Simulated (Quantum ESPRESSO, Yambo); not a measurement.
# Quasiparticle gap of InSe (GaSe-type monolayer) in Yambo, part 2 of 3

Wanted: ground state, empty states, screening and self-energy for InSe (GaSe-type monolayer).

Quantum ESPRESSO 7.5 and Yambo 5.3.0; PBE and many-body steps on it, plane waves. Known limits of the many-body steps: not at the basis limit; no spin-orbit coupling.

So far. Step 2 (Ground state): The gap is indirect, with the least direct gap 0.06 eV higher. Step 3 (Bands along the symmetry lines): The gap is 1.386 eV, −0.008 eV from the run before at this level.

### 4. Empty states on the mesh, 6×6×1 mesh, 123 bands

Level of this step: DFT, PBE, plane waves, norm-conserving pseudopotentials (Quantum ESPRESSO).

The sums over transitions need many empty states on a uniform mesh; this step solves for them.

Input file pw.in:

```
&control
  calculation = 'nscf'
  prefix = 'x'
  outdir = 'o'
  pseudo_dir = 'pseudo'
/
&system
  ibrav = 0
  nat = 4
  ntyp = 2
  ecutwfc = 104.0
  nbnd = 123
  force_symmorphic = .true.
/
&electrons
  conv_thr = 1e-9
  electron_maxstep = 80
  diago_full_acc = .true.
  diago_thr_init = 5e-6
/
ATOMIC_SPECIES
  In 114.82 In.upf
  Se 78.971 Se.upf
CELL_PARAMETERS angstrom
  4.0881430588 -0.0000000002 0.0000000000
  -2.0440715292 3.5404357433 0.0000000000
  0.0000000000 0.0000000000 19.0000000000
ATOMIC_POSITIONS crystal
  In 0.3333333333 0.6666666667 0.5743530477
  In 0.3333333333 0.6666666667 0.4256469523
  Se 0.6666666667 0.3333333333 0.6413632745
  Se 0.6666666667 0.3333333333 0.3586367255
K_POINTS automatic
  6 6 1 0 0 0
```

Command:

```console
$ OMP_NUM_THREADS=1 mpirun -n 8 pw.x -nk 4 -in pw.in > pw.out
```

The program printed:

```text
[banner, memory and clock lines left out]
Program PWSCF v.7.5 starts

     Atomic positions and unit cell read from directory:
     o/x.save/

     Message from routine setup:
     using ibrav=0 with symmetry is DISCOURAGED, use correct ibrav instead

     bravais-lattice index     =            0
     lattice parameter (alat)  =       7.7255  a.u.
     unit-cell volume          =    1855.8078 (a.u.)^3
     number of atoms/cell      =            4
     number of atomic types    =            2
     number of electrons       =        90.00
     number of Kohn-Sham states=          123
     kinetic-energy cutoff     =     104.0000  Ry
     charge density cutoff     =     416.0000  Ry
     Exchange-correlation= PBE
                           (   1   4   3   4   0   0   0)

     celldm(1)=   7.725471  celldm(2)=   0.000000  celldm(3)=   0.000000
     celldm(4)=   0.000000  celldm(5)=   0.000000  celldm(6)=   0.000000

     crystal axes: (cart. coord. in units of alat)
               a(1) = (   1.000000  -0.000000   0.000000 )
               a(2) = (  -0.500000   0.866025   0.000000 )
               a(3) = (   0.000000   0.000000   4.647587 )

     reciprocal axes: (cart. coord. in units 2 pi/alat)
               b(1) = (  1.000000  0.577350 -0.000000 )
               b(2) = (  0.000000  1.154701 -0.000000 )
               b(3) = ( -0.000000 -0.000000  0.215165 )
     Pseudo is Norm-conserving + core correction, Zval = 21.0
     Generated using ONCVPSP code by D. R. Hamann
     Using radial grid of 1964 points,  6 beta functions with:
     Pseudo is Norm-conserving + core correction, Zval = 24.0
     Generated using ONCVPSP code by D. R. Hamann
     Using radial grid of 1214 points,  6 beta functions with:
     In               21.00   114.82000     In( 1.00)
     Se               24.00    78.97100     Se( 1.00)

     12 Sym. Ops. (no inversion) found

   Cartesian axes

     site n.     atom                  positions (alat units)
         1        In     tau(   1) = (  -0.0000000   0.5773503   2.6693557  )
         2        In     tau(   2) = (  -0.0000000   0.5773503   1.9782312  )
         3        Se     tau(   3) = (   0.5000000   0.2886751   2.9807915  )
         4        Se     tau(   4) = (   0.5000000   0.2886751   1.6667953  )

     number of k points=     7
                       cart. coord. in units 2pi/alat
        k(    1) = (   0.0000000   0.0000000   0.0000000), wk =   0.0555556
        k(    2) = (   0.0000000   0.1924501   0.0000000), wk =   0.3333333
        k(    3) = (   0.0000000   0.3849002   0.0000000), wk =   0.3333333
        k(    4) = (  -0.0000000  -0.5773503   0.0000000), wk =   0.1666667
        k(    5) = (   0.1666667   0.2886751   0.0000000), wk =   0.3333333
        k(    6) = (   0.1666667   0.4811252   0.0000000), wk =   0.6666667
        k(    7) = (   0.3333333   0.5773503   0.0000000), wk =   0.1111111

     Dense  grid:   265847 G-vectors     FFT dimensions: (  54,  54, 240)

     The potential is recalculated from file :
     o/x.save/charge-density

     Starting wfcs are   52 randomized atomic wfcs +   71 random wfcs

     Band Structure Calculation

     End of band structure calculation

          k = 0.0000 0.0000 0.0000 ( 33321 PWs)   bands (ev):

  -206.9681-206.9681-146.4599-146.4599-146.4599-146.4599-146.4154-146.4154
  -114.6453-114.6441 -73.1300 -73.1300 -73.1285 -73.1285 -73.1046 -73.0845
   -46.6416 -46.6416 -46.6416 -46.6416 -46.5982 -46.5982 -46.5982 -46.5982
   -46.5832 -46.5832 -13.9580 -13.7851 -13.7851 -13.7084 -13.7084 -13.7017
   -13.7017 -13.5410 -13.5410 -13.5068 -12.3680 -12.2495  -5.1579  -2.9112
[...]
[... 4 further rows ...]
[...]
25.9217  25.9217  26.2361

          k = 0.0000 0.1925 0.0000 ( 33308 PWs)   bands (ev):

  -206.9681-206.9681-146.4599-146.4599-146.4599-146.4599-146.4154-146.4154
  -114.6453-114.6441 -73.1300 -73.1300 -73.1285 -73.1285 -73.1046 -73.0845
[...]
[... 4 further rows ...]
[...]
25.1967  25.2276  25.7029

          k = 0.0000 0.3849 0.0000 ( 33214 PWs)   bands (ev):

  -206.9681-206.9681-146.4599-146.4599-146.4599-146.4599-146.4154-146.4154
  -114.6453-114.6441 -73.1301 -73.1300 -73.1286 -73.1285 -73.1046 -73.0845
[...]
14.5413  14.6129  14.8276  15.0727  15.1842  15.8015  15.8307  16.2763
     [... 4 further rows ...]
    24.0250  24.3545  24.7257  24.7568  24.8137  24.9434  25.2565  25.5577
    25.8579  26.0430  26.3640

          k =-0.0000-0.5774 0.0000 ( 33210 PWs)   bands (ev):

     [... further k-points ...]

     highest occupied, lowest unoccupied level (ev):     0.0990    1.4910

     XML data file, pseudopotentials, collected wavefunctions
```

The job ended after 49 s (8 MPI ranks of Arm Neoverse V2, shared host; peak memory 2.1 GiB).

Numbers from this step:

```yaml
gap: 1.392 eV
k_of_the_valence_top: 0, 0.1667, 0
k_of_the_conduction_bottom: 0, 0, 0
least_direct_gap: 1.457 eV
k_points_computed: 7
lowest_point_of_the_top_converged_band_above_the_valence_top: 25.54 eV
```

On this mesh the gap is 1.392 eV.

### 5. Conversion and set-up

This step: Yambo 5.3.0; conversion and set-up on PBE, plane waves, norm-conserving pseudopotentials.

The states are converted to the many-body program's format and the q mesh is built.

Command:

```console
$ (cd o/x.save; p2y > p2y.log; mv SAVE ../..); yambo > setup.log
```

The program printed:

```text
 Yambo, version 5.3.0

 [02] CORE Variables Setup
 =========================

  [02.01] Unit cells
  ==================

  Cell kind             :  HCP
  Atoms in the cell     :  In  Se
  number of In atoms    :  2
  number of Se atoms    :  2

  List of atomic masses
  Mass of In    :  114.8200
  Mass of Se    :  78.97100

  List of atomic coordinates    : [cc]
  In1       : -0.13431E-09   4.4603       20.622      order 1
  In2       : -0.13431E-09   4.4603       15.283      order 2
  Se1       :   3.86274   2.23015  23.02802  order 3
  Se2       :   3.86274   2.23015  12.87678  order 4

  Alat factors          :   7.72547   6.69045  35.90480 [a.u.]
  Direct lattice volume :   1855.81    [a.u.]
  Direct lattice vectors:  A[ 1 ]  A[ 2 ]  A[ 3 ]
   A[ 1 ]:   1.0000     -0.56490E-10   0.0000      [iru]
    7.7255     -0.37795E-09   0.0000      [cc]
   A[ 2 ]: -0.500000  1.000000  0.000000  [iru]
  -3.862735  6.690454  0.000000  [cc]
   A[ 3 ]:  0.000000  0.000000  1.000000  [iru]
    0.00000   0.00000  35.90480  [cc]

  Recip. lattice volume :  0.133662 [a.u.]
  Recip. lattice vectors:  B[ 1 ]  B[ 2 ]  B[ 3 ]
   B[ 1 ]:  1.000000  0.500000  0.000000  [iku]
   0.813308  0.469563 -0.000000  [cc]
   B[ 2 ]:  0.56490E-10   1.0000       0.0000      [iku]
   0.45944E-10  0.93913      -0.0000      [cc]
   B[ 3 ]:  0.000000  0.000000  1.000000  [iku]
  -0.000000 -0.000000  0.174996  [cc]

  [02.02] Symmetries
  ==================

  Inversion symmetry    : yes
  Spatial inversion     : no
  Inversion index       :  13
  K-space Time-reversal : yes
  Magnetic symmetries   : no
  Time-reversal derived K-space symmetries:  13  24
  Group table correct   : yes
  Symmetries units      :  [cc]

   [S  1]:   1.0000      0.66789E-26   0.0000     -0.55053E-16   1.0000       0.0000       0.0000       0.0000       1.0000
   [S  2]:  -1.0000      0.97844E-10   0.0000      0.11298E-09   1.0000       0.0000       0.0000       0.0000      -1.0000
   [S  3]: -0.500000  0.866025  0.000000 -0.866025 -0.500000  0.000000  0.000000  0.000000  1.000000
[...]
[S  9]: -0.500000 -0.866025  0.000000  0.866025 -0.500000  0.000000  0.000000  0.000000 -1.000000
   [S 10]: -0.500000  0.866025  0.000000 -0.866025 -0.500000  0.000000  0.000000  0.000000 -1.000000
     [... 12 further rows ...]
   [S*23]: -0.500000 -0.866025 -0.000000 -0.866025  0.500000 -0.000000 -0.000000 -0.000000 -1.000000
   [S*24]: -0.500000  0.866025 -0.000000  0.866025  0.500000 -0.000000 -0.000000 -0.000000 -1.000000

  [02.03] Reciprocal space
  ========================

  nG shells         :   8078
  nG charge         :  265847
  nG WFs            :   38683
  nC WFs            :   33321
  G-vecs. in first 80 shells:  [ Number ]
     1    3    5    7    9   11   17   29   41
    43   55   67   69   81   83   95  107  109
   115  127  139  151  163  165  177  189  201
[...]
K/Q-points units:
  rlu = crystal or reduced units; cc = cartesian coordinates; iku = interal k-units

  K [1]          [rlu]:  0.000000  0.000000  0.000000
         WF components:   33321
  K [2]          [rlu]: -0.36358E-27  0.16667       0.0000
         WF components:   33308
  K [3]          [rlu]:  0.91822E-26  0.33333       0.0000
         WF components:   33214
  K [4]          [rlu]: -0.15335E-25 -0.50000       0.0000
         WF components:   33210
  K [5]          [rlu]:  0.166667  0.166667  0.000000
         WF components:   33279
  K [6]          [rlu]:  0.166667  0.333333  0.000000
         WF components:   33200
  K [7]          [rlu]:  0.333333  0.333333  0.000000
         WF components:   33288

  [02.05] Energies & Occupations
  ==============================

  [X] === General ===
  [X] Electronic Temperature                        :  0.000000  0.000000 [eV K]
  [X] Bosonic    Temperature                        :  0.000000  0.000000 [eV K]
  [X] Finite Temperature mode                       : no
  [X] El. density                                   :  0.32727E+24 [cm-3]
  [X] Fermi Level                                   :  0.099045 [eV]

  [X] === Gaps and Widths ===
  [X] Conduction Band Min                           :  1.391947 [eV]
  [X] Valence Band Max                              :  0.000000 [eV]
  [X] Filled Bands                                  :   45
  [X] Empty Bands                                   :   46  123
  [X] Direct Gap                                    :  1.457288 [eV]
  [X] Direct Gap localized at k                     :  1
  [X] Indirect Gap                                  :  1.391947 [eV]
  [X] Indirect Gap between kpts                     :  2  1
  [X] Last valence band width                       :  1.072218 [eV]
  [X] 1st conduction band width                     :  1.446375 [eV]

  E @ K [1]:  [eV]
  -207.0672 -207.0672 -146.5589 -146.5589 -146.5589 -146.5589 -146.5145 -146.5145
[...]
occ @ K [1]
[...]
E @ K [2]:  [eV]
[...]
occ @ K [2]
[...]
E @ K [3]:  [eV]
[...]
occ @ K [3]
[...]
E @ K [4]:  [eV]
[...]
occ @ K [4]
[...]
E @ K [5]:  [eV]
[...]
occ @ K [5]
[...]
E @ K [6]:  [eV]
[...]
occ @ K [6]
[...]
E @ K [7]:  [eV]
[...]
occ @ K [7]
[...]
0.000000  0.000000  0.000000  0.000000  0.000000  0.000000  0.000000  0.000000
   0.000000  0.000000  0.000000  0.000000  0.000000  0.000000  0.000000  0.000000

 [03] Transferred momenta grid and indexing
 ==========================================

 IBZ Q-points                                      :   7
 BZ  Q-points                                      :   36

 K/Q-points units:
 rlu = crystal or reduced units; cc = cartesian coordinates; iku = interal k-units

 Q [1]          [rlu]:  0.000000  0.000000  0.000000
 Q [2]          [rlu]: -0.10595E-16  0.16667       0.0000
 Q [3]          [rlu]: -0.21190E-16  0.33333       0.0000
 Q [4]          [rlu]:  0.31785E-16 -0.50000       0.0000
 Q [5]          [rlu]:  0.166667  0.166667  0.000000
 Q [6]          [rlu]:  0.166667  0.333333  0.000000
 Q [7]          [rlu]:  0.333333  0.333333  0.000000

  [03.01] X indexes
  =================

   [03.01.01] Sigma indexes
   ========================

 [06] Game Over & Game summary
```

Hardware: 1 MPI rank.

(Continued in part 3 of 3.)

[Paths, hosts, dates, memory and timing lines, banners, echoed tables and standing remarks are left out of the program output.]

[Logs are printed without paths, hosts, clocks, repeated set-up lines and the standing remarks that a program may print on its own settings, such as how far it seeks lower states.]

[Runs of the session that timed out or met a known fault of the program may be left out.]

[Hosts, paths, dates, database ids (printed as entryN), source tags and the programs' standing remarks are cut or masked in the printed files.]
